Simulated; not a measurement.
# Screening length and gate capacitance of an AA-stacked fluorographene bilayer from the polarisability of one sheet

Fluorographene, a carbon sheet with fluorine bonded to both faces, is a candidate for a very thin insulating spacer in a transistor. A designer would like to calculate one free sheet and obtain from it the capacitance of any stack. The case here is two sheets in the chair form (F-CC-F), stacked AA between two ideal gate planes. How far do they screen the gate field, and what capacitance and equivalent oxide thickness (EOT) follow?

| quantity | symbol | value | unit | origin |
| --- | --- | --- | --- | --- |
| dipole of a cell per unit field along the normal, free F-CC-F chair monolayer, atoms held, small fields | $\alpha_a$ | 0.1115 | e Å²/V | computed [1] |
| area of its cell | $A_a$ | 5.846 | Å² | computed [1] |
| distance between the outermost atomic planes of the stack | $t$ | 9.174 | Å | computed [1] |
| area of the stack's cell | $A_s$ | 5.845 | Å² | computed [1] |
| distance between the mid-planes of neighbouring sheets | $d_{12}$ | 5.939 | Å | computed [2] |
| gap of the stack along its band path | $E_g$ | 3.090 | eV | computed [2] |
| distance from the outermost atoms to each gate's charge plane | $g$ | 6 | Å | chosen condition |
| relative permittivity of SiO₂ in the definition of the equivalent oxide thickness | $\varepsilon_{ox}$ | 3.9 | – | convention |

[1] Computed: unnamed code, plane-wave DFT, PBE-D3(BJ), built-in PAW; response to a field along the normal, atoms held.

[2] Computed: unnamed code, plane-wave DFT, PBE-D3(BJ), built-in PAW.

Constants: $\varepsilon_0$ = 8.8542×10⁻¹² F/m; $e$ = 1.6022×10⁻¹⁹ C.

## A student's solution (contains a mistake)

I first write the vacuum permittivity in units that suit the data:

$$\tilde\varepsilon_0=\frac{8.8542\times10^{-12}}{1.6022\times10^{-19}}\times10^{-10}=0.005526\ \mathrm{e/(V\,Å)}$$

The screening length of one sheet is

$$\ell_a=\frac{\alpha_a}{\tilde\varepsilon_0A_a}=\frac{0.1115}{0.005526\times5.846}=3.451\ \mathrm{Å}$$

and two sheets give

$$\ell=2\times3.451=6.902\ \mathrm{Å}$$

The stack is 9.174 Å thick. Screening takes away 6.902 Å of this, so

$$\frac{C}{A}=\frac{\varepsilon_0}{t-\ell}=\frac{8.8542\times10^{-12}}{(9.174-6.902)\times10^{-10}}\times100=3.897\ \mathrm{µF/cm^2}$$

where the factor 100 converts F/m² to µF/cm².

## Tutor's comment: the voltage across the empty gaps

The screening length is right. The capacitance is wrong, because $t$ is the distance between the outermost fluorine nuclei, not between the gates. The gates stand 6 Å further out on each side, and the field crosses those gaps too.

The sign gives no warning here: $t-\ell=2.272$ Å is a positive length. Two other checks do. The answer doesn't contain $g$, although moving the gates must change the capacitance. Also, capacitors in series hold less charge per volt than any one of them alone. The two gaps amount to 12 Å of nearly empty space, yet the student's capacitor is equivalent to only 2.272 Å of vacuum.

Nor could the gates be moved onto the fluorine nuclei to rescue the formula. The electrons that screen the field reach beyond those nuclei. A flat sheet one atom thick makes this plain: it has $t=0$ and a positive $\ell$, so $t-\ell$ would be negative.

## From Gauss's law to the capacitance

Put charge densities $+\sigma$ at $z=0$ and $-\sigma$ at $z=d$. Let $\rho(z)$ be the charge induced in the sheets, averaged over planes parallel to them. Gauss's law, $\varepsilon_0\,dF/dz=\rho$, gives

$$F(z)=F_0+\frac{1}{\varepsilon_0}\int_0^z\rho(z')\,dz',\qquad F_0=\frac{\sigma}{\varepsilon_0}$$

The displacement $D=\sigma$ is the same in every layer. Each sheet is neutral, so the integral vanishes once a sheet has been crossed: a uniformly polarised sheet makes no field outside itself.

The voltage is the integral of $F$. Exchanging the order of integration,

$$V=F_0d+\frac{1}{\varepsilon_0}\int_0^d(d-z')\rho(z')\,dz'=F_0d-\frac{1}{\varepsilon_0}\int_0^d z'\rho(z')\,dz'$$

The term with $d$ drops out by neutrality. The last integral is the induced dipole per area, so each sheet lowers the voltage by $p_i/(\varepsilon_0A)$.

Two approximations now enter. The response is linear, $p_i=\alpha_iF_0$, and each sheet keeps the polarisability it has when free. Then

$$V=F_0\Big(d-\sum_i\ell_i\Big),\qquad \ell_i=\frac{\alpha_i}{\varepsilon_0A},\qquad \frac{C}{A}=\frac{\sigma}{V}=\frac{\varepsilon_0}{d-\sum_i\ell_i}$$

An oxide of the same capacitance satisfies $C/A=\varepsilon_{ox}\varepsilon_0/\mathrm{EOT}$, hence $\mathrm{EOT}=\varepsilon_{ox}(d-\sum_i\ell_i)$.

For a uniform slab the inner field is $F_0/\varepsilon$, and the voltage falls by $F_0t(1-1/\varepsilon)$, so $\ell=t(1-1/\varepsilon)$. Splitting $\ell$ into $t$ and $\varepsilon$ requires a choice of where the slab ends; $\ell$ itself does not.

## The working with the gates in place

The student's $\ell=6.902$ Å stands. The distance between the gates is

$$d=t+2g=9.174+2\times6=21.17\ \mathrm{Å}$$

and the vacuum-equivalent thickness is

$$d_v=d-\ell=21.17-6.902=14.27\ \mathrm{Å}$$

The capacitance and the EOT follow:

$$\frac{C}{A}=\frac{8.8542\times10^{-12}}{14.27\times10^{-10}}\times100=0.6205\ \mathrm{µF/cm^2}$$

$$\mathrm{EOT}=\frac{3.9\times14.27}{10}=5.57\ \mathrm{nm}$$

where the factor 10 converts Å to nm. The EOT is large because 12 of the 14.27 Å belong to the gaps. For the same reason the effective permittivity,

$$\varepsilon_{eff}=\frac{d}{d_v}=\frac{21.17}{14.27}=1.48$$

describes this arrangement of gates and is no constant of fluorographene.

The cell of the stack is slightly smaller than that of the free sheet. Spreading the same dipoles over it gives

$$\ell'=\frac{2\times0.1115}{0.005526\times5.845}=6.904\ \mathrm{Å}$$

| step | symbol | value | unit |
| --- | --- | --- | --- |
| vacuum permittivity in e/(V Å) | $\tilde\varepsilon_0$ | 0.005526 | e/(V Å) |
| screening length of the F-CC-F chair monolayer | $\ell_a$ | 3.451 | Å |
| screening length of the stack | $\ell$ | 6.902 | Å |
| distance between the gates | $d$ | 21.17 | Å |
| vacuum-equivalent thickness | $d_v$ | 14.27 | Å |
| capacitance per area | $C/A$ | 0.6205 | µF/cm² |
| equivalent oxide thickness | $EOT$ | 5.57 | nm |
| effective permittivity of the space between the gates | $\varepsilon_{eff}$ | 1.48 | – |
| the same with each dipole spread over the stack's own cell | $\ell'$ | 6.904 | Å |

## Do the sheets screen independently?

| quantity | this estimate | held against | unit | estimate less reference |
| --- | --- | --- | --- | --- |
| screening length; reference: the whole stack in a field, dipole per area over ε₀ times the field | 6.902 | 6.891 (a) | Å | +0.011 (+0.2 %) |
| screening length with the stack's cell area | 6.904 | 6.891 (a) | Å | +0.013 (+0.2 %) |
| capacitance per area; reference: the same gates with the stack's own screening length | 0.6205 | 0.6201 (a) | µF/cm² | +4.0×10⁻⁴ (+0.1 %) |

(a) Full calculation, as in [1].

The reference for $\ell$ is a calculation of the whole free stack in a uniform field, with the same functional and with the atoms held. It tests whether the sheets' responses add, not whether the polarisability is that of a real sample. The capacitance reference puts the stack's own $\ell$ into the same formula, so it is no separate test, and neither reference contains a metal.

The sum is too high by only 0.011 Å, so for the electronic screening of this stack one free monolayer is enough. Rounding of $\alpha_a$ can shift the sum by no more than about 0.003 Å, and the change of cell area, as shown above, moves the estimate slightly the wrong way. A conjecture with the right sign is that the facing fluorine shells hinder each other's electrons. Numerical noise is another possibility: the runs warn of a rough exchange-correlation potential in thin density, where the outer electrons respond.

That the miss is so small can be argued from the field that the plane average leaves out. A potential varying along the layer as $e^{i\mathbf G\cdot\mathbf r}$ must obey Laplace's equation outside it, and so decays as $e^{-Gz}$. The rows of this hexagonal cell are $\sqrt{\sqrt3A_a/2}$, about 2.3 Å, apart, which makes the smallest $G$ about 2.8 Å⁻¹. One sheet spans $t-d_{12}=3.235$ Å between its fluorine planes, leaving about 2.7 Å between facing planes. Over that distance the field falls to roughly $5\times10^{-4}$ of its strength. The electrons reach into this space, so the figure is only a rough guide.

## Where the model stops

The sheets must remain insulating. The computed gap of 3.090 eV secures this in small fields, but not near breakdown. Real metal gates could also exchange charge with the stack, which ideal charge planes cannot.

## The input that limits the accuracy

For fixed gates it is the polarisability. Differentiating $C/A=\varepsilon_0/(d-\ell)$ gives

$$\frac{\delta C}{C}=\frac{\delta\ell}{d-\ell}=\frac{\ell}{d_v}\,\frac{\delta\alpha_a}{\alpha_a}\approx0.5\,\frac{\delta\alpha_a}{\alpha_a}$$

The EOT changes by the same fraction with the opposite sign. PBE usually makes the electronic response of an insulator too large by some per cent; an excess of 5 % in $\alpha_a$ would raise the capacitance by 2 to 3 %. If the gates are instead kept 6 Å from the outermost atoms, an error of 0.1 Å in the spacing of the sheets changes $d$ by as much, and the capacitance by about 0.7 %.

Holding the atoms errs the other way. In a slowly varying gate field the polar C–F bonds also respond, which increases $\ell$ and the capacitance and lowers the EOT. The bonds are stiff, which limits this ionic part, but its size cannot be read from the electronic polarisability. The values found here are therefore those of the electronic response alone.

Measured cost of this study's runs, whether or not they are used above (PBE-D3(BJ), CF, k-mesh 24×24×1, cutoff 420 eV), on shared hosts:

| run | atoms | hardware | runs | wall time |
| --- | --- | --- | --- | --- |
| SCF, bands and DOS | 8 | 2 threads of Intel Xeon at 2.50GHz (Skylake/Cascade Lake) | 1 | 53 s |
| SCF and bands | 8 | 2 threads of Intel Xeon at 2.50GHz (Skylake/Cascade Lake) | 4 | 53 to 55 s each |
| SCF, bands and DOS | 4 | 2 threads of Arm Neoverse N1 | 1 | 19 s |
| SCF and bands | 4 | 2 threads of Arm Neoverse N1 | 2 | 21 s each |
